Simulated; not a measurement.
# TiGe2N4 bilayer (AB) in a perpendicular field, part 2 of 4

Wanted: the out-of-plane response of the TiGe2N4 bilayer (AB). A positive field points along +c.

Plane-wave DFT, LDA, built-in PAW (the session's first sound run).

So far. Step 2 (Relaxation): The lattice constant a goes from 3.020 to 3.004 Å.

## Step 3: Single point, field 0, start network

A sawtooth potential applies the field, turning back in the middle of the vacuum. With the dipole correction the typed value is the field outside the slab. The induced dipole is small, so the SCF threshold is tight.

The cell differs from the one that the last finished run ended in (c 66.605 → 35.137 Å).

input.yaml reads:

```yaml
crystal:
  lattice:
    - [3.0041045441, 0.0, 0.0]
    - [-1.5020522721, 2.6016308508, 0.0]
    - [0.0, 0.0, 35.1366264791]
  atoms:
    - { symbol: "N", position: [0.0, 0.0, 0.2561429739] }
    - { symbol: Ge, position: [0.3333333333, 0.6666666667, 0.2731012006] }
    - { symbol: "N", position: [0.3333333333, 0.6666666667, 0.3258886073] }
    - { symbol: Ti, position: [0.0, 0.0, 0.3581760224] }
    - { symbol: "N", position: [0.3333333333, 0.6666666667, 0.3904602757] }
    - { symbol: Ge, position: [0.3333333333, 0.6666666667, 0.4432360811] }
    - { symbol: "N", position: [0.0, 0.0, 0.4601239807] }
    - { symbol: "N", position: [0.3333333333, 0.6666666667, 0.5398085599] }
    - { symbol: Ge, position: [0.6666666667, 0.3333333333, 0.5567558397] }
    - { symbol: "N", position: [0.6666666667, 0.3333333333, 0.6095369579] }
    - { symbol: Ti, position: [0.3333333333, 0.6666666667, 0.6418296507] }
    - { symbol: "N", position: [0.6666666667, 0.3333333333, 0.6741115609] }
    - { symbol: Ge, position: [0.6666666667, 0.3333333333, 0.7268991099] }
    - { symbol: "N", position: [0.3333333333, 0.6666666667, 0.7438570261] }
kpoints:
  mp_grid: { grid: [18, 18, 1] }
  band_path:
    path: [[0, 0, 0], [0.5, 0, 0], [0.33333333, 0.33333333, 0], [0, 0, 0]]
    npoints: 16
hamiltonian:
  xc: lda
scf:
  occupations: { method: fermi_dirac, width: 0.05 }
  convergence: { dr2_threshold: 1.0e-10 }
efield:
  axis: 3
  dipole_correction: true
  ramp_position: 0.97
  ramp_width: 0.06
  amplitude: 0
output:
  dos: { projected: true, e_range: [-6, 5] }
  bader: true
  write_potential: true
  write_density: true
  volumetric_format: npy
  elf: true
```

Run with:

```sh
$ dft run input.yaml --threads 4 --pin off --max-ram 12288MiB --backend cpu --events-out ev --progress --plain --runs-dir out
```

Numbers of over 12 decimals in the logs are rounded to 6 here.

Output:

```text
[...]
Crystal: 14 atoms, lattice volume = 274.613 Å³
Basis set: ecut = 420 eV, 5181 PW (Γ)
Bands: 74, of which v1, the nominal top of the filled ones, is band 60 counted from 1 (59 counted from 0)
Symmetry: 6 space group operations
[...]
k-points: 37 of 324 (time reversal used)
[...]
SCF iter   1: F=—  HF=-24761.630626 eV  |F-HF|=—  |Δ(HF+E_count)|=         —  Δρ=9.03e-3  dr2=3.57e-1  ethr=1.77e-3  p=0.001 e·Å  D=8.35e-4 V/Å  ΔV_dip=-0.03 eV  dr2_dipole=4.42e-4  V_vac-E_F(+/−)=6.03/6.06 eV  ⟨swp⟩=7.2  Hψ=11738  notcnv=0  defer=107
efield: sawtooth ramp at fractional position 0.9700 (set: `efield.ramp_position`, or a place that a band, a saddle search or an elastic batch's reference lends), width 0.0600; the density the first Hamiltonian is built on has a dipole p = 0.001 e·Å; the dipole correction subtracts the counter field D = 8.35e-4 V/Å, which shifts the + side's vacuum level by -0.03 eV against the − side's; the planar-averaged density in the ramp window peaks in size at 2.5e-5 e/Å³
[...]
SCF iter   2: F=—  HF=-24761.552376 eV  |F-HF|=—  |Δ(HF+E_count)|=   7.82e-2  Δρ=4.17e-3  dr2=1.21e-1  ethr=2.97e-4  p=0.008 e·Å  D=5.43e-3 V/Å  ΔV_dip=-0.19 eV  dr2_dipole=2.28e-4  V_vac-E_F(+/−)=6.09/6.28 eV  ⟨swp⟩=2.7  Hψ=4319  notcnv=0  defer=218
[...]
SCF iter  16: F=-24761.538592 eV  HF=-24761.538592 eV  |F-HF|=5.82e-11  |Δ(HF+E_count)|=  1.82e-11  Δρ=5.29e-8  dr2=9.84e-12  ethr=1.00e-12  p=0.007 e·Å  D=4.37e-3 V/Å  ΔV_dip=-0.15 eV  dr2_dipole=1.09e-13  V_vac-E_F(+/−)=6.37/6.52 eV  ⟨swp⟩=2.0  Hψ=5069  notcnv=0
SCF 1 converged in 16 iterations: F = -24761.538592 eV  dr2 = 9.84e-12
[...]
NSCF: frozen V_eff on 49 k-points
efield: sawtooth ramp at fractional position 0.9700 (kept from the solve that this one continues, or follows in the run), width 0.0600; the density the first Hamiltonian is built on has a dipole p = 0.007 e·Å; the dipole correction subtracts the counter field D = 4.37e-3 V/Å, which shifts the + side's vacuum level by -0.15 eV against the − side's; the planar-averaged density in the ramp window peaks in size at 1.8e-5 e/Å³
[...]
SCF converged after 16 iterations
Free energy (F): -24761.538592 eV
[...]
Internal energy: -24761.538562 eV  (E = F + TS)
E sigma→0 (E₀):  -24761.538577 eV
Entropy (-TS):   -0.000029 eV (-0.002 meV/atom)
Fermi energy:    3.277571 eV
Dipole field:    D = 0.004371 V/Å  (p = 0.006634 e·Å, saw-weighted, corrected)
Work function:   Φ+ = 6.3704 eV   Φ− = 6.5240 eV
Levels:          The Fermi level and band energies are counted from a zero that moves with the ramp; work functions are not
[...]
--- Band table (eV; the first three rows and the last of 37) ---
  k-point 0: bands = [... 56 lower, 2.1075, 2.1075, 2.2129, 2.7679, 4.4814, 4.6968, 6.2051, 6.2867, ... 10 higher]
  k-point 1: bands = [... 56 lower, 2.0052, 2.0564, 2.3776, 2.8191, 4.5784, 4.7708, 6.2191, 6.2563, ... 10 higher]
  k-point 2: bands = [... 56 lower, 1.8411, 1.9154, 2.4987, 2.8458, 4.6480, 4.8052, 6.1548, 6.2792, ... 10 higher]
  k-point 36: bands = [... 56 lower, 1.6674, 1.8067, 2.2559, 2.4033, 4.1986, 4.3499, 5.3222, 5.4738, ... 10 higher]
--- Bader charges: 14 sites ---
  site symbol  charge [e]  shift [e]
     0      N     -1.4570     0.0172
     1     Ge      1.9526     0.0227
     2      N     -1.4568     0.0061
     3     Ti      1.9222     0.0012
     4      N     -1.4573     0.0061
     5     Ge      1.9553     0.0228
     6      N     -1.4609     0.0172
     7      N     -1.4550     0.0172
     8     Ge      1.9530     0.0227
     9      N     -1.4569     0.0061
    10     Ti      1.9222     0.0012
    11      N     -1.4569     0.0061
    12     Ge      1.9526     0.0227
    13      N     -1.4570     0.0172
  estimated error of the sums over rays = 5.9e-4 e
```

Run time: 63 s. Hardware: 4 threads of Intel Xeon Platinum 8488C (Sapphire Rapids), shared host; peak memory 1.3 GiB; 4.2 min of CPU time.

In the SCF lines HF is the Harris–Foulkes energy and dr2 the Hartree energy of the density residual, in eV; the loop may stop once dr2 is under the threshold and the program's other checks hold. Hψ counts applications of the Hamiltonian.

This step gave:

| Item | Value |
| --- | --- |
| dipole along the normal | 0.006634 e·Å |
| gap along the path | 0.9245 eV |
| smallest direct gap along the path | 1.554 eV |
| step between the vacuum levels | -0.1536 eV |
| ionisation energy, upper face | 6.797 eV |
| electron affinity, upper face | 5.873 eV |
| ionisation energy, lower face | 6.951 eV |
| gap, the smaller of path and mesh | 0.9244 eV |

Running mean over a fixed 2.8 Å (it still follows the layers) of the planar mean; the ramp of the sawtooth is left out. Electron's electrostatic potential energy less the Fermi level against z:

z (Å), electron's electrostatic potential energy less the Fermi level (eV) and a bar from the least value:
```
        4       6.52 ##############################
        5       6.52 ##############################
        6       6.51 ##############################
        7       6.00 #############################
        8      -0.12 ################
        9      -6.02 ####
       10      -7.81 
       11      -6.02 ####
       12      -7.30 #
       13      -7.84 
       14      -5.99 ####
       15      -7.87 
       16      -6.49 ###
       17      -2.08 ############
       18      -1.41 ##############
       19      -6.28 ####
       20      -7.99 
       21      -6.16 ####
       22      -7.56 #
       23      -7.89 
       24      -6.12 ####
       25      -8.02 
       26      -6.52 ###
       27      -1.35 ##############
       28       5.52 ############################
       29       6.34 ##############################
       30       6.37 ##############################
       31       6.37 ##############################
```

The density of states has structure finer than the step of the table below, so its rows give means over 0.25 eV, whole bins alone (the curve runs from -6 to 2.49 eV). Peaks (eV: height): -4.240: 16.9, -2.310: 14.2, -2.030: 15.8, -1.700: 15.2, -1.560: 17.6, 0.530: 16.2, 0.670: 15.2.

The density of states by energy, zero at the Fermi level of the run, which the smearing sets inside the gap; means over each step:

energy (eV), density of states (states/eV a cell) and a bar:
```
    -5.75        6.4 ###############
    -5.50        4.6 ###########
    -5.25        6.4 ###############
    -5.00        5.9 ##############
    -4.75        6.1 ##############
    -4.50        8.0 ###################
    -4.25       12.8 ##############################
    -4.00        8.2 ###################
    -3.75        4.2 ##########
    -3.50        5.4 #############
    -3.25        6.1 ##############
    -3.00        5.6 #############
    -2.75        6.6 ###############
    -2.50        7.8 ##################
    -2.25       11.9 ############################
    -2.00        9.8 #######################
    -1.75       11.8 ############################
    -1.50       11.1 ##########################
    -1.25        6.7 ################
    -1.00        4.3 ##########
    -0.75        1.9 #####
    -0.50        1.3 ###
    -0.25        0.0 
     0.00        0.0 
     0.25        0.0 
     0.50        4.6 ###########
     0.75        7.0 ################
     1.00        2.1 #####
     1.25        1.5 ###
     1.50        0.8 ##
     1.75        0.0 
     2.00        0.1 
     2.25        0.8 ##
```

Projected DOS per atom over height of the atomic layer and energy from the Fermi level. Layers: N Ge N Ti N Ge N N Ge N Ti N Ge N from below.

Ten even steps from '0' (0.00 states/eV) to '9' (3.14 states/eV), each cell a mean:
```
00000000001000
00000000000000
00010000000000
00020000001000
00090000008000
00000000003000
00000000000000
00000000000000
10101010000000
20212022010101
30524022041403
20324022042402
20323022042402
10112012021201
10111011011101
10111011011101
20211021010001
31323133132313
10111012111112
10101111010101
10101011010101
11101111110111
```
Columns: height of the atomic layer (Å) from 9 to 26.1 (not evenly spaced); rows upwards: energy from the Fermi level (eV) from -5.96 to 2.41.

The electronic bands at the labelled points (eV, zero at the Fermi level of the run, which the smearing sets inside the gap):

```
  point  band 57  band 58  band 59  band 60  band 61  band 62  band 63  band 64
      Γ    -1.17    -1.17    -1.06    -0.51     1.20     1.42     2.93     3.01
halfway    -1.91    -1.89    -1.02    -0.79     0.80     0.95     3.00     3.15
      M    -1.65    -1.53    -1.43    -1.28     0.50     0.66     2.89     3.05
halfway    -1.70    -1.49    -1.33    -1.15     0.64     0.80     2.51     2.67
      K    -1.61    -1.47    -1.02    -0.87     0.92     1.07     2.04     2.20
halfway    -1.68    -1.50    -1.11    -0.92     0.65     0.80     3.19     3.28
      Γ    -1.17    -1.17    -1.06    -0.51     1.20     1.42     2.93     3.01
```

ELF in the ca plane at fractional y = 0.667, with atoms of Ge and N and Ti within 0.2 Å of it. It is the smooth field of the valence electrons, not physical close to the nuclei.

Ten even steps from '0' (0.00) to '9' (0.88), each cell a mean:
```
11125676510012332236785126875323332100000000
10125676510012232246885226875322322100000000
63224555300256653224652113564223566532000000
87422232101798885211214664121126889985310000
68410022003995486200016345100037736998520000
68510022004995387200016235100037726998520000
87421232102898885201115664111026888986310000
64233555300367753224542222553224577642100000
```
Columns run along c (16.0 Å, from fractional 0.40 to 0.85 of the cell), rows up along a (3.0 Å). Atoms in or near the plane, at fractional coordinates: Ge at (0.44, 0.33), N at (0.54, 0.33), Ti at (0.64, 0.33), N at (0.74, 0.33).

Electrostatic potential energy in the ca plane at fractional y = 0.667, with atoms of Ge and N and Ti within 0.2 Å of it. With pseudopotentials it is smooth inside the atoms' cores, unlike the true potential.

Values in eV, 5 rows by 16 columns, each cell a mean:
```
  6   2   3   9   5  -9   0   4   3   4   4 -10   1   9  10  10
  4  -6   1   9   5  -5   2   4  -6   1   5  -5   1   9  10  10
-13 -30 -12   8  -8 -19   5   0 -30 -13   6  -5 -23   9  10  10
-20 -35 -16   8 -14 -26   6  -2 -34 -16   6  -8 -32   9  10  10
  1 -15  -3   9   3  -6   4   3 -15  -3   5  -2  -3   9  10  10
```
Columns run along c (16.0 Å, from fractional 0.40 to 0.85 of the cell; values clipped at the 3rd and 97th percentile), rows up along a (3.0 Å). Atoms in or near the plane, at fractional coordinates: Ge at (0.44, 0.33), N at (0.54, 0.33), Ti at (0.64, 0.33), N at (0.74, 0.33).

Valence density in the ca plane at fractional y = 0.667, with atoms of Ge and N and Ti within 0.2 Å of it. It is the smooth field of the valence electrons, not physical close to the nuclei.

Values in e/Å³, 5 rows by 16 columns, each cell a mean:
```
 0  0  0  0  0  0  0  0  0  0  0  1  0  0  0  0
 0  0  0  0  0  0  0  0  1  0  0  0  0  0  1  0
 0  0  0  0  0  0  0  0  9  1  2  1  2  1  9  0
 0  0  0  0  0  0  0  0 17  1  3  1  3  1 17  1
 0  0  0  0  0  0  0  0  1  0  1  0  1  0  1  0
```
Columns run along c (16.0 Å, from fractional 0.04 to 0.49 of the cell), rows up along a (3.0 Å). Atoms in or near the plane, at fractional coordinates: Ge at (0.27, 0.33), N at (0.33, 0.33), N at (0.39, 0.33), Ge at (0.44, 0.33).

The gap is 0.92 eV, with the valence edge 6.80 eV and the conduction edge 5.87 eV under the upper vacuum level.

## Step 4: Single point, field 0.03 V/Å

input.yaml, as its differences from that of step 3:

```diff
@@ -35,6 +35,4 @@
   ramp_width: 0.06
-  amplitude: 0
+  amplitude: 0.03
 output:
-  dos: { projected: true, e_range: [-6, 5] }
-  bader: true
   write_potential: true
@@ -42,2 +40 @@
   volumetric_format: npy
-  elf: true
```

Output:

```text
[...]
Crystal: 14 atoms, lattice volume = 274.613 Å³
Basis set: ecut = 420 eV, 5181 PW (Γ)
Bands: 74, of which v1, the nominal top of the filled ones, is band 60 counted from 1 (59 counted from 0)
Symmetry: 6 space group operations
[...]
k-points: 37 of 324 (time reversal used)
[...]
k-point 0: bands = [... 56 lower, 2.0823, 2.0823, 2.2175, 2.7628, 4.4966, 4.6815, 6.2290, 6.3016, ... 10 higher]
  k-point 1: bands = [... 56 lower, 1.9856, 2.0312, 2.3826, 2.8128, 4.5959, 4.7532, 6.2380, 6.2796, ... 10 higher]
  k-point 2: bands = [... 56 lower, 1.8246, 1.8902, 2.5063, 2.8375, 4.6713, 4.7818, 6.1701, 6.2936, ... 10 higher]
  k-point 36: bands = [... 56 lower, 1.6918, 1.7818, 2.2819, 2.3772, 4.2236, 4.3249, 5.3473, 5.4487, ... 10 higher]
[key lines of the parts left out:]
SCF converged after 22 iterations
Free energy (F): -24761.539112 eV
Fermi energy:    3.284035 eV
Dipole field:    D = 0.018471 V/Å  (p = 0.028032 e·Å, saw-weighted, corrected)
```

Elapsed: 47 s, on 4 threads; peak memory 1.2 GiB; 3 min of CPU time.

The dipole is 0.0280 e·Å, 0.0214 e·Å from its value without field, and the gap 0.957 eV.

## Step 5: Single point, field -0.03 V/Å

input.yaml, as its differences from that of step 4:

```diff
@@ -35,3 +35,3 @@
   ramp_width: 0.06
-  amplitude: 0.03
+  amplitude: -0.03
 output:
```

Output:

```text
[...]
Crystal: 14 atoms, lattice volume = 274.613 Å³
Basis set: ecut = 420 eV, 5181 PW (Γ)
Bands: 74, of which v1, the nominal top of the filled ones, is band 60 counted from 1 (59 counted from 0)
Symmetry: 6 space group operations
[...]
k-points: 37 of 324 (time reversal used)
[...]
k-point 0: bands = [... 56 lower, 2.1326, 2.1326, 2.2066, 2.7748, 4.4631, 4.7151, 6.1783, 6.2687, ... 10 higher]
  k-point 1: bands = [... 56 lower, 2.0260, 2.0815, 2.3708, 2.8276, 4.5581, 4.7911, 6.1934, 6.2375, ... 10 higher]
  k-point 2: bands = [... 56 lower, 1.8600, 1.9405, 2.4885, 2.8568, 4.6238, 4.8293, 6.1356, 6.2617, ... 10 higher]
  k-point 36: bands = [... 56 lower, 1.6428, 1.8313, 2.2302, 2.4296, 4.1735, 4.3750, 5.2972, 5.4988, ... 10 higher]
[key lines of the parts left out:]
SCF converged after 22 iterations
Free energy (F): -24761.538714 eV
Fermi energy:    3.271382 eV
Dipole field:    D = -0.009734 V/Å  (p = -0.014772 e·Å, saw-weighted, corrected)
```

The job ended after 38 s (4 threads; peak memory 1.3 GiB).

The dipole is -0.0148 e·Å, -0.0214 e·Å from its value without field, and the gap 0.889 eV.

## Step 6: Single point, field 0.15 V/Å

input.yaml, as its differences from that of step 5:

```diff
@@ -33,5 +33,5 @@
   dipole_correction: true
-  ramp_position: 0.97
-  ramp_width: 0.06
-  amplitude: -0.03
+  ramp_position: 0.9547
+  ramp_width: 0.0905
+  amplitude: 0.15
 output:
```

Output:

```text
[...]
Crystal: 14 atoms, lattice volume = 274.613 Å³
Basis set: ecut = 420 eV, 5181 PW (Γ)
Bands: 74, of which v1, the nominal top of the filled ones, is band 60 counted from 1 (59 counted from 0)
Symmetry: 6 space group operations
[...]
k-points: 37 of 324 (time reversal used)
[...]
k-point 0: bands = [... 56 lower, 2.0825, 2.0825, 2.2178, 2.7629, 4.4951, 4.6822, 6.2067, 6.2932, ... 10 higher]
  k-point 1: bands = [... 56 lower, 1.9855, 2.0315, 2.3820, 2.8133, 4.5945, 4.7540, 6.2190, 6.2665, ... 10 higher]
  k-point 2: bands = [... 56 lower, 1.8240, 1.8905, 2.5053, 2.8383, 4.6708, 4.7819, 6.1631, 6.2747, ... 10 higher]
  k-point 36: bands = [... 56 lower, 1.6803, 1.7877, 2.2747, 2.3878, 4.2246, 4.3237, 5.3484, 5.4473, ... 10 higher]
[key lines of the parts left out:]
SCF converged after 22 iterations
Free energy (F): -24761.547611 eV
Fermi energy:    3.285844 eV
Dipole field:    D = 0.074880 V/Å  (p = 0.113639 e·Å, saw-weighted, corrected)
```

The job ended after 40 s (4 threads; peak memory 1.2 GiB).

The dipole is 0.114 e·Å, 0.107 e·Å from its value without field, and the gap 0.961 eV.

## Step 7: Atoms held, field 0.25 V/Å

input.yaml, as its differences from that of step 6:

```diff
@@ -35,3 +35,3 @@
   ramp_width: 0.0905
-  amplitude: 0.15
+  amplitude: 0.25
 output:
```

Output:

```text
[...]
Crystal: 14 atoms, lattice volume = 274.613 Å³
Basis set: ecut = 420 eV, 5181 PW (Γ)
Bands: 74, of which v1, the nominal top of the filled ones, is band 60 counted from 1 (59 counted from 0)
Symmetry: 6 space group operations
[...]
k-points: 37 of 324 (time reversal used)
[...]
k-point 0: bands = [... 56 lower, 2.1649, 2.1649, 2.1968, 2.7864, 4.4335, 4.7421, 6.1038, 6.2628, ... 10 higher]
  k-point 1: bands = [... 56 lower, 2.0532, 2.1139, 2.3586, 2.8424, 4.5270, 4.8200, 6.1145, 6.2338, ... 10 higher]
  k-point 2: bands = [... 56 lower, 1.8860, 1.9730, 2.4699, 2.8762, 4.5911, 4.8606, 6.0867, 6.2329, ... 10 higher]
  k-point 36: bands = [... 56 lower, 1.5943, 1.8643, 2.1924, 2.4773, 4.1418, 4.4058, 5.2657, 5.5294, ... 10 higher]
[key lines of the parts left out:]
SCF converged after 23 iterations
Free energy (F): -24761.562545 eV
Fermi energy:    3.267068 eV
Dipole field:    D = 0.121953 V/Å  (p = 0.185077 e·Å, saw-weighted, corrected)
```

It took 50 s on 4 threads; peak memory 1.3 GiB; 3.3 min of CPU time.

The dipole is 0.185 e·Å, 0.178 e·Å from its value without field, and the gap 0.842 eV.

## Step 8: Atoms held, field -0.25 V/Å

input.yaml, as its differences from that of step 7:

```diff
@@ -35,4 +35,6 @@
   ramp_width: 0.0905
-  amplitude: 0.25
+  amplitude: -0.25
 output:
+  dos: { projected: true, e_range: [-6, 5] }
+  bader: true
   write_potential: true
@@ -40 +42,2 @@
   volumetric_format: npy
+  elf: true
```

Output:

```text
[...]
Crystal: 14 atoms, lattice volume = 274.613 Å³
Basis set: ecut = 420 eV, 5181 PW (Γ)
Bands: 74, of which v1, the nominal top of the filled ones, is band 60 counted from 1 (59 counted from 0)
Symmetry: 6 space group operations
[...]
k-points: 37 of 324 (time reversal used)
[...]
2      N     -1.4558     0.0061
     3     Ti      1.9222     0.0012
     4      N     -1.4580     0.0061
     5     Ge      1.9546     0.0227
     6      N     -1.4654     0.0172
     7      N     -1.4505     0.0172
     8     Ge      1.9536     0.0227
     9      N     -1.4561     0.0061
    10     Ti      1.9220     0.0012
    11      N     -1.4577     0.0061
    12     Ge      1.9515     0.0227
    13      N     -1.4644     0.0172
  estimated error of the sums over rays = 5.6e-4 e
[key lines of the parts left out:]
SCF converged after 24 iterations
Free energy (F): -24761.559285 eV
Fermi energy:    3.246872 eV
Dipole field:    D = -0.113824 V/Å  (p = -0.172740 e·Å, saw-weighted, corrected)
```

Run time: 73 s. Hardware: 4 threads; peak memory 1.3 GiB.

The dipole is -0.173 e·Å, -0.179 e·Å from its value without field, and the gap 0.594 eV.

(Continued in part 3 of 4.)

[Logs are printed without paths, hosts, clocks, repeated set-up lines and the standing remarks that a program may print on its own settings, such as how far it seeks lower states.]

[Hosts, paths, dates, database ids (printed as entryN), source tags and the programs' standing remarks are cut or masked in the printed files.]

[Maps of the electrostatic potential energy from the program leave out the sawtooth potential of an applied field or a dipole correction, so their vacuum need not be flat; planar profiles and work functions include it.]

[The density of states shown here was stored with 400 of the rows of the run's finer table, so its peaks can read low, often by over a quarter, or be missed, and its means over a window can be off by a tenth or more.]
